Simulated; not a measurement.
Entries from a set of simulations; values are calculated unless marked as measured. Some values are withheld and marked by numbers in brackets.

## 2H-CrOSe monolayer in a perpendicular field

The cell holds 3 atoms: 1 Se, 1 Cr and 1 O. Cell: a = 2.871 Å, b = 2.871 Å, c = 20.698 Å, α = 90.0°, β = 90.0°, γ = 120.0°. Vacuum lies along c.

| Quantity | Value |
| --- | --- |
| method | plane-wave DFT, PBEsol-D3(BJ), built-in PAW (and 2 further levels or steps) |
| program | unnamed code |
| settings of one run | cutoff 420 eV, 18×18×1 k-mesh, smearing width 0.05 eV, 1 layers, stack 2H-CrOSe monolayer |
| cost | 9 runs, 5.3 min in all on 2 threads of Arm Neoverse N1, shared host (the runs of this entry) |
| notes | This run has no spin polarisation, although Cr can carry a moment. The program’s warnings: xc potential rough in thin density. There is no gap over 0.03 eV, with or without the field. The main runs have no spin polarisation; a magnetic state could lie lower and would change these results. Spin-orbit coupling is left out. |
| gap without field | none |
| work function, upper face | 6.49 eV |
| step between the vacuum levels | [1] |
| equivalent conductor thickness, atoms held | 4.50 Å |

Fill in the bracketed values.

[1] step between the vacuum levels (2H-CrOSe monolayer): 2.64 eV. The two faces differ: the vacuum level above lies 2.64 eV higher than the one below.

[Hosts, paths, dates, database ids (printed as entryN), source tags and the programs' standing remarks are cut or masked in the printed files.]

[Maps of the electrostatic potential energy from the program leave out the sawtooth potential of an applied field or a dipole correction, so their vacuum need not be flat; planar profiles and work functions include it.]
